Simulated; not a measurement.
# Lattice and modes of Ga(1−x)Al(x)P (zinc blende start)

Aim: how do volume, mixing energy and zone-centre response change with x in Ga(1−x)Al(x)P (zinc blende start)?

Method: DFT LDA, scalar-relativistic, plane waves, PAW; PAW set soft_1.

**1. Starting point**

Symmetry: F-43m, No. 216, cubic system. Conventional cell: a = 5.450 Å, b = 5.450 Å, c = 5.450 Å, α = 90.00°, β = 90.00°, γ = 90.00°. Nearest to P lie 4 Ga at 2.36 Å. Nearest to Ga lie 4 P at 2.36 Å. Farther neighbours are not listed.

**2. First relaxation: x = 0**

The cell for x = 0 and its atoms are relaxed from a typed start.

input.yaml

```yaml
crystal:
  lattice:
    - [5.45, 0.0, 0.0]
    - [0.0, 5.45, 0.0]
    - [0.0, 0.0, 5.45]
  atoms:
    - { symbol: P, position: [0.25, 0.25, 0.25] }
    - { symbol: P, position: [0.75, 0.75, 0.25] }
    - { symbol: P, position: [0.75, 0.25, 0.75] }
    - { symbol: P, position: [0.25, 0.75, 0.75] }
    - { symbol: Ga, position: [0.0, 0.0, 0.0] }
    - { symbol: Ga, position: [0.5, 0.5, 0.0] }
    - { symbol: Ga, position: [0.5, 0.0, 0.5] }
    - { symbol: Ga, position: [0.0, 0.5, 0.5] }
kpoints:
  mp_grid: { grid: [6, 6, 6] }
hamiltonian:
  xc: lda
  pseudopotentials: { kind: paw, paw: { folder: soft_1 }, xc_functional: pbe }
scf:
  occupations: { method: gaussian, width: 0.02 }
output:
  forces: true
  stress: true
  eigenvalues: true
relax:
  adjacent_minimum: "off"
  f_tol: 0.004
  max_steps: 80
  cell: { stress_tol: 0.04 }
```

On the command line:

```sh
$ dft run input.yaml --threads 4 --pin off --max-ram 16384MiB --backend cpu --events-out ev --progress --plain --runs-dir out
```

Numbers of over 12 decimals in the logs are rounded to 6 here.

Output:

```text
Engine: dft, aarch64-unknown-linux-gnu
Pseudopotentials: kind: paw
Pseudopotential: P, paw, valence charge 5, recommended cutoff 420 eV (normal), soft_1/P.paw
Pseudopotential: Ga, paw, valence charge 13, recommended cutoff 420 eV (normal), soft_1/Ga.paw
Functional definition: SPW92
  exchange = slater_x
  correlation = pw_c
Crystal: 8 atoms, lattice volume = 161.879 Å³
[...]
cell:  # Å, volume = 156.7191 Å³
    - [5.391471, 0, 0]
    - [0, 5.391471, 0]
    - [0, 0, 5.391471]
  atoms:
    - { symbol: P, position: [0.25, 0.25, 0.25] }
    - { symbol: P, position: [0.75, 0.75, 0.25] }
    - { symbol: P, position: [0.75, 0.25, 0.75] }
    - { symbol: P, position: [0.25, 0.75, 0.75] }
    - { symbol: Ga, position: [0, 0, 0] }
    - { symbol: Ga, position: [0.5, 0.5, 0] }
    - { symbol: Ga, position: [0.5, 0, 0.5] }
    - { symbol: Ga, position: [0, 0.5, 0.5] }
[key lines of the parts left out:]
SCF converged after 6 iterations
Free energy (F): -17735.090939 eV
Fermi energy:    7.937612 eV
P = ⅓ Tr σ = -0.0014 GPa (-0.014 kbar)
```

Run time: 22 s. Hardware: 4 threads of Arm Neoverse V1, shared host; peak memory 0.53 GiB; 83 s of CPU time.

Step by step:

```tsv
step	energy less that of the first step (eV)	largest force component (eV/Å)	pressure (GPa)	volume (Å³)
1	0.0000	0.0000	-2.72	161.88
2	-0.0423	0.0000	-0.75	158.06
3	-0.0457	0.0000	0.05	156.64
4	-0.0457	0.0000	0.00	156.72
5*	-0.0451	0.0000	0.00	156.72
```

Relaxation steps marked * repeat the geometry before them on a plane-wave basis chosen anew for their cell, so energy and pressure can jump there.

The run keeps the 96 symmetry operations that it works with, so distortions that break them were not tested.

```tsv
conventional cell, symmetrised	before	after	change
a (Å)	5.450	5.391	-1.1 %
b (Å)	5.450	5.391	-1.1 %
c (Å)	5.450	5.391	-1.1 %
volume (Å³/atom)	20.23	19.59	-3.2 %
```

This step gave:

```yaml
pressure: -0.001416 GPa
gap_on_the_k_mesh: 1.387 eV
volume_per_atom: 19.59 Å³
```

The relaxation ends at 19.59 Å³/atom.

The cell shrank by 3.2 % in volume.

**3. Relaxation of a member: x = 0**

The relaxation for x = 0 is finished with tight tolerances.

input.yaml, the sections that differ from step 2:

```yaml
crystal:
  lattice:
    - [5.3914712536, 0.0, 0.0]
    - [0.0, 5.3914712536, 0.0]
    - [0.0, 0.0, 5.3914712536]
  atoms:
    - { symbol: P, position: [0.25, 0.25, 0.25] }
    - { symbol: P, position: [0.75, 0.75, 0.25] }
    - { symbol: P, position: [0.75, 0.25, 0.75] }
    - { symbol: P, position: [0.25, 0.75, 0.75] }
    - { symbol: Ga, position: [0.0, 0.0, 0.0] }
    - { symbol: Ga, position: [0.5, 0.5, 0.0] }
    - { symbol: Ga, position: [0.5, 0.0, 0.5] }
    - { symbol: Ga, position: [0.0, 0.5, 0.5] }
scf:
  occupations: { method: fixed }
relax:
  adjacent_minimum: "off"
  f_tol: 0.001
  max_steps: 60
  cell: { stress_tol: 0.01 }
# kpoints, hamiltonian, output: as in step 2
```

Output:

```text
[...]
Crystal: 8 atoms, lattice volume = 156.719 Å³
Basis set: ecut = 420 eV, 3071 PW (Γ)
Bands: 44, of which v1, the nominal top of the filled ones, is band 36 counted from 1 (35 counted from 0)
Symmetry: 96 space group operations
[...]
k-points: 20 of 216 (time reversal used)
[...]
- [5.3914712536, 0.0, 0.0]
    - [0.0, 5.3914712536, 0.0]
    - [0.0, 0.0, 5.3914712536]
  atoms:
    - { symbol: P, position: [0.25, 0.25, 0.25] }
    - { symbol: P, position: [0.75, 0.75, 0.25] }
    - { symbol: P, position: [0.75, 0.25, 0.75] }
    - { symbol: P, position: [0.25, 0.75, 0.75] }
    - { symbol: Ga, position: [0.0, 0.0, 0.0] }
    - { symbol: Ga, position: [0.5, 0.5, 0.0] }
    - { symbol: Ga, position: [0.5, 0.0, 0.5] }
    - { symbol: Ga, position: [0.0, 0.5, 0.5] }
[key lines of the parts left out:]
SCF converged after 6 iterations
Free energy (F): -17735.090939 eV
Fermi energy:    7.244399 eV
P = ⅓ Tr σ = -0.0014 GPa (-0.014 kbar)
```

It took 9.7 s on 4 threads; peak memory 0.49 GiB.

Little changed from the start: no atom moved by 0.005 Å and no cell edge by 0.1 %.

The forces vanish by symmetry.

**4. Modes of this member: x = 0**

The zone-centre modes follow for x = 0, with the response to a field. This cell is a multiple of the primitive cell of the parent lattice, whose zone-edge modes fold onto its centre.

Edit input.yaml of step 3 so:

```diff
@@ -22,9 +22,6 @@
 output:
-  forces: true
-  stress: true
   eigenvalues: true
-relax:
-  adjacent_minimum: "off"
-  f_tol: 0.001
-  max_steps: 60
-  cell: { stress_tol: 0.01 }
+phonons:
+  method: dfpt
+  dielectric: true
+  rigid_motions: translations
```

Output:

```text
[...]
Crystal: 8 atoms, lattice volume = 156.719 Å³
Basis set: ecut = 420 eV, 3071 PW (Γ), exchange–correlation on 80×80×80 points (8 copies of the dense FFT grid, shifted against one another)
Bands: 44, of which v1, the nominal top of the filled ones, is band 36 counted from 1 (35 counted from 0)
Symmetry: 96 space group operations
k-points: 68 of 216 (irreducible under 2 space group operations, time reversal used)
[...]
SCF iter   1: F=—  HF=-17735.871671 eV  |F-HF|=—  |Δ(HF+E_count)|=         —  Δρ=4.44e-2  dr2=2.63e0  ethr=3.10e-3  ⟨swp⟩=6.0  Hψ=10730  notcnv=0  defer=300
[...]
SCF iter  10: F=-17735.090941 eV  HF=-17735.090941 eV  |F-HF|=1.09e-11  |Δ(HF+E_count)|=  2.29e-10  Δρ=1.10e-7  dr2=3.05e-11  ethr=1.00e-12  ⟨swp⟩=16.9  Hψ=20023  notcnv=0
SCF 1 converged in 10 iterations: F = -17735.090941 eV  dr2 = 3.05e-11
[...]
DFPT response loops at Γ: preconditioner auto → Resta (q_TF=auto, 2.397 Å⁻¹)  ε∞=6.6 (no band partly filled); β = 1.00, the filter's whole step (`scf.mixing.beta` (0.50) is not read by the response loops at its default; to damp them type it under 1.00, their step now; it binds the ground state too); Broyden in place of MSR1
── the response to a field inside a basis, on 8×8×8 k-points: an SCF that follows is theirs, and a resumed run solves both again ──
Bands: 37, of which v1, the nominal top of the filled ones, is band 36 counted from 1 (35 counted from 0)
k-points: 20 of 512 (time reversal used)
[...]
Eigensolver: Dense (20 Hₖ)
SCF iter   1: F=—  HF=-17734.970219 eV  |F-HF|=—  |Δ(HF+E_count)|=         —  Δρ=3.54e-4  dr2=7.96e-5  ethr=1.00e-1
[...]
SCF iter   5: F=-17734.970206 eV  HF=-17734.970206 eV  |F-HF|=4.71e-9  |Δ(HF+E_count)|=   1.25e-8  Δρ=3.13e-6  dr2=1.41e-8  ethr=4.23e-10
SCF 1 converged in 5 iterations: F = -17734.970206 eV  dr2 = 1.41e-8
[...]
WARN: field response: ε∞ stands inside a basis, on 8×8×8 points; the force constants stand on the 6×6×6 k-mesh, whose period is 10.40 times the interband length at k = (0.0000, 0.0000, 0.0000), direct gap 1.432 eV, under 14: take them and everything formed from them as unconverged, and compare with a denser kpoints.mp_grid
SCF converged after 10 iterations
Free energy (F): -17735.090941 eV
[...]
Internal energy: -17735.090941 eV  (E = F + TS)
E sigma→0 (E₀):  -17735.090941 eV
Fermi energy:    7.244400 eV
[...]
--- Band table (eV; the first three rows and the last of 68) ---
  k-point 0: bands = [... 32 lower, 4.4202, 7.2444, 7.2444, 7.2444, 8.6763, 8.6763, 8.6763, 8.8932, ... 4 higher]
  k-point 1: bands = [... 32 lower, 4.5416, 6.3628, 6.8927, 6.8927, 8.6310, 9.2372, 9.2372, 9.2594, ... 4 higher]
  k-point 2: bands = [... 32 lower, 4.8979, 4.9471, 6.1763, 6.1763, 8.8100, 9.8934, 10.0090, 10.5841, ... 4 higher]
  k-point 67: bands = [... 32 lower, 6.0657, 6.0657, 6.0657, 6.0657, 8.8467, 8.8467, 8.8467, 8.8467, ... 4 higher]
--- Phonons (Γ-DFPT): 2 representative perturbations + reference, on 68 of 216 k-points (Σ response iterations 8) ---
  k mesh reduced under 2 symmetry operations, with k and −k counted as one. Each operation leaves every solved perturbation unchanged. A smaller set is not considered because the run solves the response to a homogeneous field
  ASR residual: 5.888e-5 → 0.000e0 eV/Å²; symmetrization residual: 8.529e-6 eV/Å²
  ASR residual per site (eV/Å²): 2.34e-5 2.34e-5 2.34e-5 2.34e-5 5.89e-5 5.89e-5 5.89e-5 5.89e-5
  Γ frequencies (cm⁻¹): 0.00 0.00 0.00 101.50 101.50 101.50 101.50 101.50 101.50 251.12 251.12 251.12 362.50 362.50 362.50 362.50 362.50 362.50 364.96 364.96 364.96 367.14 367.14 367.14
  ε∞ (high-frequency dielectric tensor):
       10.644067    -0.000000     0.000000
       -0.000000    10.644067     0.000000
        0.000000     0.000000    10.644067
  ε⁰ (static dielectric tensor: ions relaxed, cell fixed):
       12.489440     0.000000     0.000000
        0.000000    12.489440     0.000000
        0.000000     0.000000    12.489440
  ε⁰ − ε∞ (ionic part):
        1.845373     0.000000     0.000000
        0.000000     1.845373     0.000000
        0.000000     0.000000     1.845373
  softest optical mode at Γ: 101.50 cm⁻¹; the repairs (sum rule, projections) moved no ω² at Γ by more than (1.42 cm⁻¹)²
  Born effective charges Z* (e; rows j = field, columns β = displacement):
    site 0:
        -2.04873    0.00000   -0.00000
         0.00000   -2.04873    0.00000
         0.00000    0.00000   -2.04873
    site 1:
        -2.04873   -0.00000   -0.00000
        -0.00000   -2.04873    0.00000
        -0.00000    0.00000   -2.04873
    site 2:
        -2.04873    0.00000   -0.00000
        -0.00000   -2.04873    0.00000
         0.00000    0.00000   -2.04873
    site 3:
        -2.04873   -0.00000   -0.00000
        -0.00000   -2.04873    0.00000
        -0.00000    0.00000   -2.04873
    site 4:
         2.04873   -0.00000    0.00000
         0.00000    2.04873   -0.00000
         0.00000   -0.00000    2.04873
    site 5:
         2.04873   -0.00000    0.00000
         0.00000    2.04873   -0.00000
         0.00000   -0.00000    2.04873
    site 6:
         2.04873   -0.00000    0.00000
         0.00000    2.04873   -0.00000
         0.00000   -0.00000    2.04873
    site 7:
         2.04873   -0.00000    0.00000
         0.00000    2.04873   -0.00000
         0.00000   -0.00000    2.04873
  Z* charge neutrality: 3.804e-3 e pre-enforcement
  solved inside a basis spanned on kpoints, on 8×8×8 k-points, its susceptibility summed on 10×10×10: ε∞ is read to err by 3.5e-2, Z* by 1.7e-2 e (field_mesh: kpoints solves on kpoints); Z* is corrected for what the basis lacks
  optical modes at Γ without the LO–TO term, one row a degenerate level:
      ω (cm⁻¹)  modes    IR ((D/Å)²/amu)
        101.50      6             0.0000
        251.12      3             0.0000
        362.50      6             0.0000
        364.96      3            54.1822
        367.14      3             0.0000
  optical modes at Γ + LO–TO along q̂ = [1.0000, 0.0000, 0.0000]:
      ω (cm⁻¹)  modes    IR ((D/Å)²/amu)
        101.50      6             0.0000
        251.12      3             0.0000
[...]
optical modes at Γ + LO–TO along q̂ = [0.0000, 1.0000, 0.0000]:
      ω (cm⁻¹)  modes    IR ((D/Å)²/amu)
        101.50      6             0.0000
        251.12      3             0.0000
        362.50      6             0.0000
        364.96      2            36.1214
        367.14      3             0.0000
        395.33      1            18.0607
  optical modes at Γ + LO–TO along q̂ = [0.0000, 0.0000, 1.0000]:
      ω (cm⁻¹)  modes    IR ((D/Å)²/amu)
        101.50      6             0.0000
        251.12      3             0.0000
        362.50      6             0.0000
        364.96      2            36.1214
        367.14      3             0.0000
        395.33      1            18.0607
```

Run time: 1.9 min. Hardware: 4 threads; peak memory 2.2 GiB; 7.1 min of CPU time.

This step gave:

| Item | Value |
| --- | --- |
| sum-rule residual before enforcement | 5.89e-5 eV/Å² |
| miss of the charge sum rule | 0.003804 e |
| estimated error of the dielectric tensor | 0.03467 |
| estimated error of the Born charges | 0.01718 e |
| mean high-frequency dielectric constant | 10.64 |
| largest Born charge (third of the trace) | -2.049 e |
| mean static dielectric constant | 12.49 |
| top of the zone-centre spectrum with the field | 395.3 cm⁻¹ |
| highest mode at the zone centre of this cell (no LO-TO term) | 367.1 cm⁻¹ |
| lowest mode at the zone centre of this cell, translations apart | 101.5 cm⁻¹ |

Without the LO-TO term. Patterns of degenerate modes are one choice out of their space. Modes at Γ, with each element's share of the kinetic energy:

```tsv
mode	frequency (cm⁻¹)	P %	Ga %
1	0.0	31	69
2	0.0	31	69
3	0.0	31	69
4	101.5	21	79
5	101.5	21	79
6	101.5	21	79
7	101.5	21	79
8	101.5	21	79
9	101.5	21	79
10	251.1	0	100
11	251.1	0	100
12	251.1	0	100
13	362.5	79	21
14	362.5	79	21
15	362.5	79	21
16	362.5	79	21
17	362.5	79	21
18	362.5	79	21
19	365.0	69	31
20	365.0	69	31
21	365.0	69	31
22	367.1	100	0
23	367.1	100	0
24	367.1	100	0
```

Displacements in mode 9 (101.5 cm⁻¹), the largest set to 1:
```
P1   0.77  0.07 -0.06
P2   0.63  0.99  0.06
P3  -0.63 -0.07 -0.19
P4  -0.77 -0.99  0.19
Ga5  0.52  1.00 -0.50
Ga6  0.85  0.82  0.50
Ga7 -0.85 -1.00  0.69
Ga8 -0.52 -0.82 -0.69
```

Displacements in mode 18 (362.5 cm⁻¹), the largest set to 1:
```
P1  -0.04  0.73  0.20
P2   0.63  0.43 -0.20
P3  -0.63 -0.73  1.00
P4   0.04 -0.43 -1.00
Ga5 -0.40  0.04  0.06
Ga6  0.01 -0.24 -0.06
Ga7 -0.01 -0.04  0.17
Ga8  0.40  0.24 -0.17
```

Levels of the cell without the LO-TO term. Infrared lines, with heights relative to the strongest:

```tsv
position (cm⁻¹)	relative intensity
102	0.0
251	0.0
362	0.0
365	100
367	0.0
```

Without the field, and with the three translations set apart, the lowest mode of the cell is real, 102 cm⁻¹, and the highest lies at 367.1 cm⁻¹.

The log warns of the k mesh: “the force constants stand on the 6×6×6 k-mesh, whose period is 10.40 times the interband length at k = (0.0000, 0.0000, 0.0000), direct gap 1.432 eV, under 14: take them and everything formed from them as unconverged”. So the frequencies of this run count as unconverged too.

**5. First relaxation: x = 1**

The cell for x = 1 and its atoms are relaxed from a typed start.

System of this step: AlP. Symmetry: F-43m, No. 216, cubic system. The conventional cell has a = 5.460 Å, b = 5.460 Å, c = 5.460 Å, α = 90.00°, β = 90.00°, γ = 90.00°. Al has 4 P at 2.36 Å nearest. Nearest to P lie 4 Al at 2.36 Å. Farther neighbours are not listed.

input.yaml

```yaml
crystal:
  lattice:
    - [5.46, 0.0, 0.0]
    - [0.0, 5.46, 0.0]
    - [0.0, 0.0, 5.46]
  atoms:
    - { symbol: Al, position: [0.0, 0.0, 0.0] }
    - { symbol: Al, position: [0.5, 0.5, 0.0] }
    - { symbol: Al, position: [0.5, 0.0, 0.5] }
    - { symbol: Al, position: [0.0, 0.5, 0.5] }
    - { symbol: P, position: [0.25, 0.25, 0.25] }
    - { symbol: P, position: [0.75, 0.75, 0.25] }
    - { symbol: P, position: [0.75, 0.25, 0.75] }
    - { symbol: P, position: [0.25, 0.75, 0.75] }
kpoints:
  mp_grid: { grid: [6, 6, 6] }
hamiltonian:
  xc: lda
  pseudopotentials: { kind: paw, paw: { folder: soft_1 }, xc_functional: pbe }
scf:
  occupations: { method: gaussian, width: 0.02 }
output:
  forces: true
  stress: true
  eigenvalues: true
relax:
  adjacent_minimum: "off"
  f_tol: 0.004
  max_steps: 80
  cell: { stress_tol: 0.04 }
```

Output:

```text
[...]
Crystal: 8 atoms, lattice volume = 162.771 Å³
Basis set: ecut = 420 eV, 3191 PW (Γ)
Bands: 24, of which v1, the nominal top of the filled ones, is band 16 counted from 1 (15 counted from 0)
Symmetry: 96 space group operations
[...]
k-points: 20 of 216 (time reversal used)
[...]
cell:  # Å, volume = 160.4351 Å³
    - [5.433752, 0, 0]
    - [0, 5.433752, 0]
    - [0, 0, 5.433752]
  atoms:
    - { symbol: Al, position: [0, 0, 0] }
    - { symbol: Al, position: [0.5, 0.5, 0] }
    - { symbol: Al, position: [0.5, 0, 0.5] }
    - { symbol: Al, position: [0, 0.5, 0.5] }
    - { symbol: P, position: [0.25, 0.25, 0.25] }
    - { symbol: P, position: [0.75, 0.75, 0.25] }
    - { symbol: P, position: [0.75, 0.25, 0.75] }
    - { symbol: P, position: [0.25, 0.75, 0.75] }
[key lines of the parts left out:]
SCF converged after 4 iterations
Free energy (F): -4960.165003 eV
Fermi energy:    5.702319 eV
P = ⅓ Tr σ = 0.0037 GPa (0.037 kbar)
```

Elapsed: 8.8 s, on 4 threads; peak memory 0.41 GiB.

Relaxation path:

```tsv
step	energy less that of the first step (eV)	largest force component (eV/Å)	pressure (GPa)	volume (Å³)
1	0.0000	0.0000	-1.26	162.77
2	-0.0090	0.0000	-0.28	160.95
3	-0.0095	0.0000	0.01	160.44
4*	-0.0093	0.0000	0.00	160.44
```

Relaxation steps marked * repeat the geometry before them on a plane-wave basis chosen anew for their cell, so energy and pressure can jump there.

Forces are held to the 96 operations that the run works with; a distortion that breaks them can't arise in this run.

```tsv
conventional cell, symmetrised	before	after	change
a (Å)	5.460	5.434	-0.5 %
b (Å)	5.460	5.434	-0.5 %
c (Å)	5.460	5.434	-0.5 %
volume (Å³/atom)	20.35	20.05	-1.4 %
```

The relaxation ends at 20.05 Å³/atom.

**6. A member of the series: x = 1**

The relaxation for x = 1 is finished with tight tolerances.

input.yaml, the sections that differ from step 5:

```yaml
crystal:
  lattice:
    - [5.4337515363, 0.0, 0.0]
    - [0.0, 5.4337515363, 0.0]
    - [0.0, 0.0, 5.4337515363]
  atoms:
    - { symbol: Al, position: [0.0, 0.0, 0.0] }
    - { symbol: Al, position: [0.5, 0.5, 0.0] }
    - { symbol: Al, position: [0.5, 0.0, 0.5] }
    - { symbol: Al, position: [0.0, 0.5, 0.5] }
    - { symbol: P, position: [0.25, 0.25, 0.25] }
    - { symbol: P, position: [0.75, 0.75, 0.25] }
    - { symbol: P, position: [0.75, 0.25, 0.75] }
    - { symbol: P, position: [0.25, 0.75, 0.75] }
scf:
  occupations: { method: fixed }
relax:
  adjacent_minimum: "off"
  f_tol: 0.001
  max_steps: 60
  cell: { stress_tol: 0.01 }
# kpoints, hamiltonian, output: as in step 5
```

Output:

```text
[...]
Crystal: 8 atoms, lattice volume = 160.435 Å³
Basis set: ecut = 420 eV, 3119 PW (Γ)
Bands: 24, of which v1, the nominal top of the filled ones, is band 16 counted from 1 (15 counted from 0)
Symmetry: 96 space group operations
[...]
k-points: 20 of 216 (time reversal used)
[...]
- [0.0, 0.0, 5.4337515363]
  atoms:
    - { symbol: Al, position: [0.0, 0.0, 0.0] }
    - { symbol: Al, position: [0.500000, 0.500000, 0.0] }
    - { symbol: Al, position: [0.500000, 0.0, 0.500000] }
    - { symbol: Al, position: [0.0, 0.500000, 0.500000] }
    - { symbol: P, position: [0.250000, 0.250000, 0.250000] }
    - { symbol: P, position: [0.750000, 0.750000, 0.250000] }
    - { symbol: P, position: [0.750000, 0.250000, 0.750000] }
    - { symbol: P, position: [0.250000, 0.750000, 0.750000] }
[key lines of the parts left out:]
SCF converged after 6 iterations
Free energy (F): -4960.165003 eV
Fermi energy:    4.992681 eV
P = ⅓ Tr σ = 0.0037 GPa (0.037 kbar)
```

Run time: 5.2 s. Hardware: 4 threads; peak memory 0.4 GiB.

Little changed from the start: no atom moved by 0.005 Å and no cell edge by 0.1 %.

The forces vanish by symmetry.

(Part 1 of 2 ends here.)

[Logs are printed without paths, hosts, clocks, repeated set-up lines and the standing remarks that a program may print on its own settings, such as how far it seeks lower states.]

[Hosts, paths, dates, database ids (printed as entryN), source tags and the programs' standing remarks are cut or masked in the printed files.]
